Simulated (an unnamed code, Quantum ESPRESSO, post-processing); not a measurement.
# honeycomb GaN, 1 layer in an electric field, part 2 of 2

Wanted: polarisability and gap of honeycomb GaN, 1 layer against a perpendicular field.

Quantum ESPRESSO 7.5; plane-wave DFT, PBE, GBRV ultrasoft pseudopotentials; geometry and cross-check by the unnamed code with PAW datasets.

So far. Step 13 (Bands along a path: field -0.2 V/Å): Along this path the valence top lies at K and the conduction bottom at Γ. Step 14 (Density by pp.x): The density integrates to 24.000 electrons, as the 24 of the input ask.

## Step 16: Charge moved by a field of 0.2 V/Å (continued)

Running integral, electrons below z against z:

| z (Å) | running integral, electrons below z (e/Å²) |
| --- | --- |
| 3.0 | 7.5e-8 |
| 3.5 | 2.5e-7 |
| 4.0 | 8.2e-7 |
| 4.5 | 2.7e-6 |
| 5.0 | 8.3e-6 |
| 5.5 | 2.5e-5 |
| 6.0 | 6.8e-5 |
| 6.5 | 1.8e-4 |
| 7.0 | 4.1e-4 |
| 7.5 | 7.8e-4 |
| 8.0 | 0.00103 |
| 8.5 | 9.9e-4 |
| 9.0 | 1.0e-3 |
| 9.5 | 6.7e-4 |
| 10.0 | 3.3e-4 |
| 10.5 | 1.3e-4 |
| 11.0 | 4.8e-5 |
| 11.5 | 1.6e-5 |
| 12.0 | 5.0e-6 |
| 12.5 | 1.5e-6 |
| 13.0 | 4.3e-7 |
| 13.5 | 1.2e-7 |
| 14.0 | 3.3e-8 |

## Step 17: Polarisability from the dipole between 0 and 0.1 V/A

Read from the output:

* change of slope in the vacuum: 0.09999 eV/Å
* polarisability a cell: 1.829 Å³
* sheet polarisability 4πα/A: 2.574 Å

The change of the potential energy, second field less first by z:

z (Å), change of the potential energy, second field less first (eV) and a bar from the least value:
```
        0     -0.360 ######
        1     -0.620 
        2     -0.520 ##
        3     -0.420 #####
        4     -0.320 #######
        5     -0.221 ##########
        6     -0.123 ############
        7     -0.039 ##############
        8     -0.004 ###############
        9      0.004 ###############
       10      0.040 ################
       11      0.124 ##################
       12      0.222 ####################
       13      0.322 #######################
       14      0.422 #########################
       15      0.522 ############################
       16      0.622 ##############################
```

## Step 18: Dipole against field

Table of dipole along the normal, dipole moment by applied field:

| applied field (V/Å) | dipole along the normal, dipole moment (e·Å) |
| --- | --- |
| -0.200 | -0.0254 |
| 0.000 | 0 |
| 0.100 | 0.0127 |
| 0.200 | 0.0254 |

## Step 19: Cross-check with the unnamed code: field 0.1 V/Å

A second code with its own PAW datasets, on the same atoms.

Level of this step: plane-wave DFT, PBE, unnamed-code PAW (unnamed code).

The input, input.yaml:

```yaml
crystal:
  lattice:
    - [3.2111384454, 0.0, 0.0]
    - [-1.6055692227, 2.7809274688, 0.0]
    - [0.0, 0.0, 17.0]
  atoms:
    - { symbol: "N", position: [0.6666666667, 0.3333333333, 0.5000000394] }
    - { symbol: Ga, position: [0.3333333333, 0.6666666667, 0.4999999606] }
kpoints:
  mp_grid: { grid: [12, 12, 1] }
hamiltonian:
  xc: pbe
scf:
  occupations: { method: fermi_dirac, width: 0.054 }
  convergence: { dr2_threshold: 1.0e-09 }
efield:
  axis: 3
  dipole_correction: true
  ramp_position: 0.97
  ramp_width: 0.04
  amplitude: 0.1
output:
  write_potential: true
  write_density: true
  volumetric_format: npy
```

Command:

```sh
$ dft run input.yaml --threads 2 --pin off --max-ram 4096MiB --backend cpu --events-out ev --progress --plain --runs-dir out
```

It took 2.4 s on 2 threads of Arm Neoverse V2, shared host; peak memory 0.37 GiB; 4.7 s of CPU time.

This step gave:

```
free energy             : -4167.2071 eV
Fermi energy            : -1.963 eV
gap by band count       : 2.158 eV
dipole along the normal : 0.01273 e·Å
```

At 0.1 V/Å the unnamed code's dipole is 0.0127 e Å against 0.0127 from pw.x.

## Step 20: The same in the unnamed code: field -0.1 V/Å

input.yaml is the input of step 19 with these lines changed:

```diff
@@ -20,3 +20,3 @@
   ramp_width: 0.04
-  amplitude: 0.1
+  amplitude: -0.1
 output:
```

The job ended after 2.5 s (2 threads; peak memory 0.38 GiB).

This step gave:

```
Fermi energy            : -1.992 eV
dipole along the normal : -0.01274 e·Å
```

## Step 21: Dipole against field, the unnamed code

Table of dipole along the normal, dipole moment by applied field:

| applied field (V/Å) | dipole along the normal, dipole moment (e·Å) |
| --- | --- |
| -0.1000 | -0.0127 |
| 0.0000 | -5.6e-6 |
| 0.1000 | 0.0127 |

## Step 22: SCF with pw.x, with eopreg = 0.01

A sensitivity test on the input.

Level of this step: plane-wave DFT, PBE, GBRV ultrasoft pseudopotentials (Quantum ESPRESSO 7.5).

The input, f1.w0.in:

```
&control
  prefix = 'f1.w0'
  outdir = './out'
  pseudo_dir = './pseudo'
  calculation = 'scf'
  tprnfor = .true.
  tefield = .true.
  dipfield = .true.
/
&system
  ibrav = 0
  nat = 2
  ntyp = 2
  ecutwfc = 40
  ecutrho = 200
  occupations = 'smearing'
  smearing = 'fd'
  degauss = 0.004
  edir = 3
  emaxpos = 0.97
  eopreg = 0.01
  eamp = 0.00194469
/
&electrons
  conv_thr = 1e-09
  mixing_beta = 0.4
  electron_maxstep = 120
  mixing_mode = 'plain'
/
ATOMIC_SPECIES
  N   14.0070  n_pbe_v1.2.uspp.F.UPF
  Ga  69.7230  ga_pbe_v1.4.uspp.F.UPF
CELL_PARAMETERS angstrom
  3.21113844543304 0.00000000000000 0.00000000000000
  -1.60556922271652 2.78092746881388 0.00000000000000
  0.00000000000000 0.00000000000000 17.00000000000000
ATOMIC_POSITIONS crystal
  N   0.666666666667 0.333333333333 0.500000039438
  Ga  0.333333333333 0.666666666667 0.499999960562
K_POINTS automatic
  12 12 1 0 0 0
```

Command:

```sh
$ OMP_NUM_THREADS=1 mpirun -n 2 pw.x -nk 2 -in f1.w0.in > f1.w0.out
```

Beside the run it was changed from:

| quantity | this run | unchanged run | difference |
| --- | --- | --- | --- |
| dipole along the normal (e·Å) | 0.01272 | 0.01270 | 2.1e-5 |
| free energy (eV) | -5925.232 | -5925.232 | -2.7e-7 |
| SCF iterations | 12 | 7 |  |

The free energy moves by -0.00014 meV an atom.

This run starts from superposed atoms, the unchanged one from a saved density, so their iteration counts don't compare.

The physical values in this table move by up to 0.16 %.

## Step 23: By hand

α = Δp/E = (0.01270 − (0.00000)) e Å / 0.1 V/Å = 0.1270 e Å²/V; times e/(4πε₀) = 14.40 V Å this is 1.829 Å³. With A = 8.930 Å², 4πα/A = 2.573 Å.

## Step 24: Outcome

* polarisability along the normal, a cell: 1.83 Å³
* sheet polarisability 4πα/A: 2.57 Å
* dipole without a field: 0 e·Å
* Kohn-Sham ionisation potential, upper face: 5.29 eV
* gap along the path at 0 V/Å: 2.18 eV
* gap along the path at 0.2 V/Å: 2.18 eV
* gap along the path at -0.2 V/Å: 2.18 eV

In words: The sheet answers a field with a polarisability of 1.83 Å³ a cell, or 4πα/A = 2.57 Å (PBE, GBRV ultrasoft). In pw.x the dipole follows the field linearly over the range tried. A perfect conductor 2.57 Å thick would screen alike; the outer atoms lie 0.00 Å apart. At 0.1 V/Å the sheet takes 0.257 eV off the potential drop. At 0.2 V/Å the gap along the path is unchanged within 0.01 eV. Quantum ESPRESSO and the unnamed code give 1.829 and 1.834 Å³ for the polarisability (pw.x from 0 and 0.1 V/Å, the unnamed code from ±0.1 V/Å), which agree. The ions stay at their zero-field places, so this is the electrons' response alone. Semilocal gaps are too small, and in strong fields empty levels can belong to the vacuum. Spin-orbit coupling is left out; depending on the atoms that carry the levels of interest, it can split and shift them by some tens of meV.

[Logs are printed without paths, hosts, clocks, repeated set-up lines and the standing remarks that a program may print on its own settings, such as how far it seeks lower states.]

[Hosts, paths, dates, database ids (printed as entryN), source tags and the programs' standing remarks are cut or masked in the printed files.]

[Maps of the electrostatic potential energy from the unnamed code leave out the sawtooth potential of an applied field or a dipole correction, so their vacuum need not be flat; planar profiles and work functions include it.]
